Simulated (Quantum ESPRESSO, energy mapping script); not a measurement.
## TiClO monolayer: energy mapping under PBE+U (3.45 eV), QE, GBRV (strain in the plane to area × 1.05)

Aim: the exchange couplings of TiClO monolayer from the energies of a few collinear orders, and the ordering temperature that they give.

Calculated with Quantum ESPRESSO 7.5; PBE with U = 3.45 eV on Ti d, ortho-atomic projectors; plane waves, U on orthogonalised atomic orbitals unless named otherwise, collinear spin, no spin–orbit coupling.

### Step 1. Starting point

The cell holds 6 atoms: 2 Ti, 2 Cl and 2 O. Its edges and angles: a = 3.463 Å, b = 3.884 Å, c = 20.139 Å, α = 90.0°, β = 90.0°, γ = 90.0°. It derives from TiClO. one layer cut from the bulk crystal, unrelaxed, 15 A of vacuum. Vacuum lies along c.

This cell differs from the given one by: strain in the plane to area × 1.05. Atoms follow the cell and are not relaxed.

A Hubbard U penalises fractional filling of the shell. It raises the cost of virtual hops to the neighbours, so couplings that rest on such hops usually weaken. These runs use Quantum ESPRESSO.

### Step 2. Order 1: parallel, cell A of 6 atoms

Each cell gets its own parallel run on the same mesh, so that most of the mesh error cancels in the differences.

The potential files are GBRV's for PBE; pw.x takes the functional from them.

Contents of pw.in:

```
&control
  calculation = 'scf'
  prefix = 'pw'
  outdir = './tmp/'
  pseudo_dir = './pseudo/'
  verbosity = 'low'
/
&system
  ibrav = 0
  nat = 6
  ntyp = 3
  ecutwfc = 45
  ecutrho = 360
  nbnd = 38
  occupations = 'smearing'
  smearing = 'fd'
  degauss = 0.00367493
  nspin = 2
  starting_magnetization(1) = 0.0833
/
&electrons
  conv_thr = 1.5e-08
  electron_maxstep = 120
  mixing_beta = 0.3
  mixing_mode = 'plain'
/
ATOMIC_SPECIES
  Ti 47.8670 Ti.upf
  Cl 35.4500 Cl.upf
  O 15.9990 O.upf
CELL_PARAMETERS angstrom
  3.46346936 0.00000000 0.00000000
  0.00000000 3.88359434 0.00000000
  0.00000000 0.00000000 20.13920000
ATOMIC_POSITIONS crystal
  Ti 0.00000000 0.50000000 0.54864400
  Ti 0.50000000 0.00000000 0.45135600
  Cl 0.50000000 0.50000000 0.62759200
  O 0.50000000 0.50000000 0.47408300
  O 0.00000000 0.00000000 0.52591700
  Cl 0.00000000 0.00000000 0.37240800
K_POINTS automatic
  7 6 1 0 0 0
HUBBARD {ortho-atomic}
U Ti-3d 3.45
```

On the command line:

```bash
OMP_NUM_THREADS=1 mpirun -n 4 pw.x -nk 4 -in pw.in > pw.out
```

The log of the run:

```text
Program PWSCF v.7.5 starts
[...]
unit-cell volume          =    1828.0330 (a.u.)^3
     number of atoms/cell      =            6
[...]
number of electrons       =        50.00
     number of Kohn-Sham states=           38
     kinetic-energy cutoff     =      45.0000  Ry
     charge density cutoff     =     360.0000  Ry
     scf convergence threshold =      1.5E-08
[...]
Exchange-correlation= SLA  PW   PBE  PBE
[...]
Hubbard projectors: ortho-atomic
     Hubbard parameters of DFT+U (Dudarev formulation) in eV:
[...]
atomic species   magnetization
[...]
8 Sym. Ops., with inversion, found ( 4 have fractional translation)
[...]
number of k points=    16  Fermi-Dirac smearing, width (Ry)=  0.0037
[...]
Number of occupied Hubbard levels =    2.0000
     Atomic wfc used for Hubbard projectors are orthogonalized
[...]
iteration #  1     ecut=    45.00 Ry     beta= 0.30
[...]
Number of occupied Hubbard levels =    3.8489
[...]
total energy              =    -369.78341790 Ry
     estimated scf accuracy    <       0.96190264 Ry
     total magnetization       =     2.00 Bohr mag/cell
     absolute magnetization    =     2.16 Bohr mag/cell
     iteration #  2     ecut=    45.00 Ry     beta= 0.30
[...]
total energy              =    -370.01840310 Ry
     estimated scf accuracy    <       0.13352061 Ry
     total magnetization       =     2.00 Bohr mag/cell
     absolute magnetization    =     2.25 Bohr mag/cell
     iteration #  3     ecut=    45.00 Ry     beta= 0.30
[...]
total energy              =    -370.04768910 Ry
     estimated scf accuracy    <       0.09027409 Ry
     total magnetization       =     2.00 Bohr mag/cell
     absolute magnetization    =     2.27 Bohr mag/cell
     iteration #  4     ecut=    45.00 Ry     beta= 0.30
[...]
total energy              =    -370.10193432 Ry
     estimated scf accuracy    <       0.07715476 Ry
     total magnetization       =     2.00 Bohr mag/cell
     absolute magnetization    =     2.27 Bohr mag/cell
     iteration #  5     ecut=    45.00 Ry     beta= 0.30
[...]
total energy              =    -370.11340630 Ry
     estimated scf accuracy    <       0.00523547 Ry
     total magnetization       =     2.00 Bohr mag/cell
     absolute magnetization    =     2.18 Bohr mag/cell
     iteration #  6     ecut=    45.00 Ry     beta= 0.30
[...]
total energy              =    -370.11460647 Ry
     estimated scf accuracy    <       0.00242263 Ry
     total magnetization       =     2.00 Bohr mag/cell
     absolute magnetization    =     2.17 Bohr mag/cell
     iteration #  7     ecut=    45.00 Ry     beta= 0.30
[...]
total energy              =    -370.11462549 Ry
     estimated scf accuracy    <       0.00036969 Ry
     total magnetization       =     2.00 Bohr mag/cell
     absolute magnetization    =     2.17 Bohr mag/cell
     iteration #  8     ecut=    45.00 Ry     beta= 0.30
[...]
total energy              =    -370.11489184 Ry
     estimated scf accuracy    <       0.00029809 Ry
     total magnetization       =     2.00 Bohr mag/cell
     absolute magnetization    =     2.17 Bohr mag/cell
     iteration #  9     ecut=    45.00 Ry     beta= 0.30
[...]
total energy              =    -370.11493612 Ry
     estimated scf accuracy    <       0.00002590 Ry
     total magnetization       =     2.00 Bohr mag/cell
     absolute magnetization    =     2.16 Bohr mag/cell
     iteration # 10     ecut=    45.00 Ry     beta= 0.30
[...]
total energy              =    -370.11494926 Ry
     estimated scf accuracy    <       0.00000810 Ry
     total magnetization       =     2.00 Bohr mag/cell
     absolute magnetization    =     2.16 Bohr mag/cell
     iteration # 11     ecut=    45.00 Ry     beta= 0.30
[...]
total energy              =    -370.11495426 Ry
     estimated scf accuracy    <       0.00000360 Ry
     total magnetization       =     2.00 Bohr mag/cell
     absolute magnetization    =     2.15 Bohr mag/cell
     iteration # 12     ecut=    45.00 Ry     beta= 0.30
[...]
total energy              =    -370.11495574 Ry
     estimated scf accuracy    <       0.00000230 Ry
     total magnetization       =     2.00 Bohr mag/cell
     absolute magnetization    =     2.15 Bohr mag/cell
     iteration # 13     ecut=    45.00 Ry     beta= 0.30
[...]
total energy              =    -370.11495683 Ry
     estimated scf accuracy    <       0.00000008 Ry
     total magnetization       =     2.00 Bohr mag/cell
     absolute magnetization    =     2.15 Bohr mag/cell
     iteration # 14     ecut=    45.00 Ry     beta= 0.30
[...]
total energy              =    -370.11495693 Ry
     estimated scf accuracy    <       0.00000003 Ry
[...]
0.000 -0.000 -0.000  0.447 -0.894
      -0.000  0.000  1.000  0.000  0.000
      -0.000  1.000 -0.000  0.000  0.000
       0.000 -0.000 -0.000  0.894  0.447
       1.000  0.000  0.000 -0.000 -0.000
     occupation matrix ns (before diag.):
       0.826 -0.000 -0.000 -0.303  0.000
      -0.000  0.168 -0.000  0.000  0.000
      -0.000 -0.000  0.095  0.000  0.000
      -0.303  0.000  0.000  0.372 -0.000
[...]
SPIN  2
     eigenvalues:
[...]
eigenvectors (columns):
[...]
occupation matrix ns (before diag.):
[...]
------------------------ ATOM    2 ------------------------
     Tr[ns(  2)] (up, down, total) =   1.54555  0.53962  2.08517
     Atomic magnetic moment for atom   2 =   1.00593
     SPIN  1
     eigenvalues:
[...]
eigenvectors (columns):
[...]
occupation matrix ns (before diag.):
[...]
SPIN  2
     eigenvalues:
[...]
eigenvectors (columns):
[...]
occupation matrix ns (before diag.):
       0.067 -0.000 -0.000  0.059  0.000
      -0.000  0.154 -0.000  0.000  0.000
      -0.000 -0.000  0.082  0.000  0.000
       0.059  0.000  0.000  0.162 -0.000
       0.000  0.000  0.000 -0.000  0.074
     Number of occupied Hubbard levels =    4.1703
 ------ SPIN UP ------------
          k = 0.0000 0.0000 0.0000 (  9275 PWs)   bands (ev):
   -59.0586 -59.0364 -35.4926 -35.4178 -35.2317 -35.2123 -35.1591 -35.1384
   -19.6458 -18.8303 -16.4657 -16.3962  -6.7007  -6.0157  -6.0006  -5.2320
    -4.6575  -4.4670  -4.3265  -3.9083  -3.8672  -3.7462  -3.7269  -3.1590
    -2.1548  -2.1173   0.7215   1.4839   2.0839   2.2187   2.3040   2.6382
     2.9905   3.0259   3.6156   4.0173   4.3557   5.2264
          k = 0.0000 0.1486 0.0000 (  9266 PWs)   bands (ev):
   -59.0567 -59.0375 -35.5048 -35.4439 -35.2184 -35.2082 -35.1621 -35.1413
   -19.4989 -18.7703 -16.4419 -16.3777  -6.8196  -6.0411  -6.0370  -5.2213
    -4.6803  -4.6604  -4.3172  -4.3009  -4.3004  -3.8269  -3.4672  -3.4175
    -2.1782  -2.0505   1.0783   1.5829   1.6684   1.7143   2.7596   2.9952
     3.0253   3.0730   4.2005   4.3507   4.7335   5.5902
          k = 0.0000 0.2973 0.0000 (  9294 PWs)   bands (ev):
   -59.0519 -59.0408 -35.5261 -35.4940 -35.1973 -35.1928 -35.1707 -35.1511
   -19.1482 -18.6991 -16.3881 -16.3454  -6.9396  -6.1424  -6.0497  -5.4754
[...]
3.1522   3.1619   5.0105   5.1720   5.7719   6.0423
          k = 0.0000-0.4459 0.0000 (  9244 PWs)   bands (ev):
[...]
3.1567   3.1567   5.8472   5.8472   6.3503   6.3503
          k = 0.1429 0.0000 0.0000 (  9300 PWs)   bands (ev):
[...]
2.7563   2.8222   3.8869   4.4368   4.6593   5.6026
          k = 0.1429 0.1486 0.0000 (  9313 PWs)   bands (ev):
[...]
2.9496   3.2077   4.3676   4.7170   5.0068   5.9393
          k = 0.1429 0.2973 0.0000 (  9315 PWs)   bands (ev):
[...]
3.1256   3.3249   5.2811   5.4529   6.0210   6.3046
          k = 0.1429-0.4459 0.0000 (  9294 PWs)   bands (ev):
[...]
3.1534   3.1534   6.1606   6.1606   6.7118   6.7118
          k = 0.2857 0.0000 0.0000 (  9348 PWs)   bands (ev):
[...]
2.7605   2.9124   4.7721   5.1689   5.5235   6.3831
          k = 0.2857 0.1486 0.0000 (  9312 PWs)   bands (ev):
[...]
3.1725   3.2018   5.0760   5.4253   5.8152   6.7070
          k = 0.2857 0.2973 0.0000 (  9329 PWs)   bands (ev):
[...]
k = 0.2857-0.4459 0.0000 (  9350 PWs)   bands (ev):
[...]
k = 0.4286 0.0000 0.0000 (  9302 PWs)   bands (ev):
[...]
k = 0.4286-0.4459 0.0000 (  9392 PWs)   bands (ev):
[...]
------ SPIN DOWN ----------
[...]
k = 0.0000-0.4459 0.0000 (  9244 PWs)   bands (ev):
[...]
k = 0.1429-0.4459 0.0000 (  9294 PWs)   bands (ev):
[...]
k = 0.2857 0.1486 0.0000 (  9312 PWs)   bands (ev):
[...]
k = 0.2857 0.2973 0.0000 (  9329 PWs)   bands (ev):
[...]
k = 0.2857-0.4459 0.0000 (  9350 PWs)   bands (ev):
[...]
3.9055   3.9055   6.5153   6.5153   7.0659   7.0659
          k = 0.4286 0.0000 0.0000 (  9302 PWs)   bands (ev):
[...]
3.7984   3.8537   6.0350   6.1030   6.7692   7.0208
          k = 0.4286 0.1486 0.0000 (  9320 PWs)   bands (ev):
[...]
3.9118   3.9208   6.2794   6.3782   7.0453   7.2848
          k = 0.4286 0.2973 0.0000 (  9347 PWs)   bands (ev):
[...]
1.7480   1.7794   2.2600   2.3427   3.0748   3.2020   3.4330   3.4348
     3.9282   3.9642   6.3115   6.5530   7.1418   7.4430
          k = 0.4286-0.4459 0.0000 (  9392 PWs)   bands (ev):
   -58.1400 -58.1400 -35.1967 -35.1967 -34.1287 -34.1287 -33.9221 -33.9221
   -18.7141 -18.7141 -16.0832 -16.0832  -6.8720  -6.8720  -5.5594  -5.5594
    -5.2385  -5.2385  -4.9142  -4.9142  -4.2596  -4.2596  -3.8826  -3.8826
     1.8744   1.8744   2.5419   2.5419   3.2173   3.2173   3.4783   3.4783
     3.8869   3.8869   6.1166   6.1166   7.8491   7.8491
     the Fermi energy is    -0.4046 ev
!    total energy              =    -370.11495700 Ry
     estimated scf accuracy    <          3.2E-09 Ry
     smearing contrib. (-TS)   =      -0.00000000 Ry
     internal energy E=F+TS    =    -370.11495700 Ry
     The total energy is F=E-TS. E is the sum of the following terms:
     one-electron contribution =   -2329.05969266 Ry
     hartree contribution      =    1167.64822682 Ry
     xc contribution           =     -69.72684627 Ry
     ewald contribution        =     860.77945980 Ry
     Hubbard energy            =       0.24389531 Ry
     total magnetization       =     2.00 Bohr mag/cell
     absolute magnetization    =     2.15 Bohr mag/cell
     convergence has been achieved in  15 iterations
=------------------------------------------------------------------------------=
   JOB DONE.
=------------------------------------------------------------------------------=
```

Run time: 80 s. Hardware: 4 MPI ranks of Arm Neoverse V2, shared host; peak memory 1.6 GiB.

Spin moment in the sphere by atom:

| atom | spin moment in the sphere (μB) |
| --- | --- |
| Ti1 | 0.712 |
| Ti2 | 0.712 |
| Cl3 | 0.002 |
| O4 | -0.019 |
| O5 | -0.019 |
| Cl6 | 0.002 |

The run ends ferromagnetic.

### Step 3. Compensated +− start in cell A (6 atoms)

This order reverses 4 of the 4 neighbours at 3.26 Å and 0 of the 2 neighbours at 3.46 Å, counted for an average magnetic atom.

pw.in: that of step 2 with these lines changed.

```diff
@@ -10,6 +10,6 @@
   nat = 6
-  ntyp = 3
+  ntyp = 4
   ecutwfc = 45
   ecutrho = 360
-  nbnd = 38
+  nbnd = 37
   occupations = 'smearing'
@@ -19,2 +19,3 @@
   starting_magnetization(1) = 0.0833
+  starting_magnetization(2) = -0.0833
 /
@@ -27,3 +28,4 @@
 ATOMIC_SPECIES
-  Ti 47.8670 Ti.upf
+  Ti1 47.8670 Ti.upf
+  Ti2 47.8670 Ti.upf
   Cl 35.4500 Cl.upf
@@ -35,4 +37,4 @@
 ATOMIC_POSITIONS crystal
-  Ti 0.00000000 0.50000000 0.54864400
-  Ti 0.50000000 0.00000000 0.45135600
+  Ti1 0.00000000 0.50000000 0.54864400
+  Ti2 0.50000000 0.00000000 0.45135600
   Cl 0.50000000 0.50000000 0.62759200
@@ -44,2 +46,3 @@
 HUBBARD {ortho-atomic}
-U Ti-3d 3.45
+U Ti1-3d 3.45
+U Ti2-3d 3.45
```

The log of the run:

```text
[banner, memory and clock lines left out]
Program PWSCF v.7.5 starts
[...]
unit-cell volume          =    1828.0330 (a.u.)^3
     number of atoms/cell      =            6
[...]
number of electrons       =        50.00
     number of Kohn-Sham states=           37
     kinetic-energy cutoff     =      45.0000  Ry
     charge density cutoff     =     360.0000  Ry
     scf convergence threshold =      1.5E-08
[...]
Exchange-correlation= SLA  PW   PBE  PBE
[...]
Hubbard projectors: ortho-atomic
     Hubbard parameters of DFT+U (Dudarev formulation) in eV:
[...]
atomic species   magnetization
[...]
4 Sym. Ops. (no inversion) found
[...]
number of k points=    16  Fermi-Dirac smearing, width (Ry)=  0.0037
[...]
Number of occupied Hubbard levels =    2.0000
     Atomic wfc used for Hubbard projectors are orthogonalized
[...]
iteration #  1     ecut=    45.00 Ry     beta= 0.30
[...]
Number of occupied Hubbard levels =    3.8763
[...]
total energy              =    -369.78971832 Ry
     estimated scf accuracy    <       0.94608090 Ry
     total magnetization       =    -0.00 Bohr mag/cell
     absolute magnetization    =     2.02 Bohr mag/cell
     iteration #  2     ecut=    45.00 Ry     beta= 0.30
[...]
total energy              =    -370.00820230 Ry
     estimated scf accuracy    <       0.10205730 Ry
     total magnetization       =     0.00 Bohr mag/cell
     absolute magnetization    =     2.21 Bohr mag/cell
     iteration #  3     ecut=    45.00 Ry     beta= 0.30
[...]
total energy              =    -370.03142073 Ry
     estimated scf accuracy    <       0.06125683 Ry
     total magnetization       =    -0.00 Bohr mag/cell
     absolute magnetization    =     2.24 Bohr mag/cell
[...]
iteration # 32     ecut=    45.00 Ry     beta= 0.30
[...]
total energy              =    -370.01763621 Ry
[...]
iteration # 33     ecut=    45.00 Ry     beta= 0.30
[...]
total energy              =    -370.01764277 Ry
     estimated scf accuracy    <       0.00009374 Ry
     total magnetization       =    -0.01 Bohr mag/cell
     absolute magnetization    =     2.22 Bohr mag/cell
[...]
Number of occupied Hubbard levels =    4.2175
[...]
!    total energy              =    -370.01772640 Ry
     estimated scf accuracy    <          5.4E-09 Ry
[...]
one-electron contribution =   -2329.43696619 Ry
     hartree contribution      =    1167.97112264 Ry
     xc contribution           =     -69.65889718 Ry
     ewald contribution        =     860.77945980 Ry
     Hubbard energy            =       0.33003672 Ry
     total magnetization       =     0.00 Bohr mag/cell
     absolute magnetization    =     2.23 Bohr mag/cell
     convergence has been achieved in  38 iterations
[...]
```

Run time: 3.2 min. Hardware: 4 MPI ranks; peak memory 1.6 GiB.

Spin moment in the sphere by atom:

| atom | spin moment in the sphere (μB) |
| --- | --- |
| Ti1 | 0.716 |
| Ti2 | -0.716 |
| Cl3 | -0.008 |
| O4 | 0.034 |
| O5 | -0.034 |
| Cl6 | 0.008 |

The run ends antiferromagnetic, 669.89 meV a magnetic atom above the parallel order of its cell, a difference that unlike orbital or electronic states can set, not exchange alone (energies taken at zero occupation width, not the printed F).

[end of part 1 of 2]

[Logs and program files are shortened in this print: banners, set-up blocks, solver, clock and traceback lines can be left out without a mark of their own.]

[Logs are printed without paths, hosts, clocks, repeated set-up lines and the standing remarks that a program may print on its own settings, such as how far it seeks lower states.]

[Hosts, paths, dates, database ids (printed as entryN), source tags and the programs' standing remarks are cut or masked in the printed files.]

[Where a cell is said to come from a database of computed structures, the database is the Materials Project.]
